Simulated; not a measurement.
Computed results, one entry a study.

**How K(100) screens a field**

The cell holds 7 atoms: 7 K. Cell: a = 5.230 Å, b = 5.230 Å, c = 33.690 Å, α = 90.0°, β = 90.0°, γ = 90.0°. Vacuum lies along c.

```
K
1.0
     5.23000    0.00000    0.00000
     0.00000    5.23000    0.00000
     0.00000    0.00000   33.69000
K
7
Direct
  0.00000 0.00000 0.26714
  0.50000 0.50000 0.34476
  0.00000 0.00000 0.42238
  0.50000 0.50000 0.50000
  0.00000 0.00000 0.57762
  0.50000 0.50000 0.65524
  0.00000 0.00000 0.73286
```

| Property | Result |
| --- | --- |
| method | plane-wave DFT, PBE, built-in PAW (and 1 further level or step) |
| program | unnamed code |
| settings of one run | cutoff 420 eV, 10×10×1 k-mesh, smearing width 0.1 eV, metal K, face 100, 7 layers |
| cost | 8 runs, 14 min in all on 2 threads of Arm Neoverse N1, shared host (the runs of this entry) |
| notes | The program’s warnings: xc potential rough in thin density. The atoms are held at bulk positions with the tabulated experimental lattice constant. |
| work function | 2.25 eV |
| image plane, upper face | 2.66 Å |
| induced electrons on the upper face over ε₀E | -0.985 |
| equivalent conductor thickness p/(ε₀AE) | 20.9 Å |
| inner field over outer field | 0.00487 |

The induced charge has its centre 2.66 Å outside the outermost atoms; this is the plane from which a capacitor's gap or an image potential counts. The equivalent conductor thickness exceeds the distance between the outer atoms by 5.19 Å, about the sum of the two image-plane distances.

[Logs are printed without paths, hosts, clocks, repeated set-up lines and the standing remarks that a program may print on its own settings, such as how far it seeks lower states.]

[Hosts, paths, dates, database ids (printed as entryN), source tags and the programs' standing remarks are cut or masked in the printed files.]

[Maps of the electrostatic potential energy from the program leave out the sawtooth potential of an applied field or a dipole correction, so their vacuum need not be flat; planar profiles and work functions include it.]
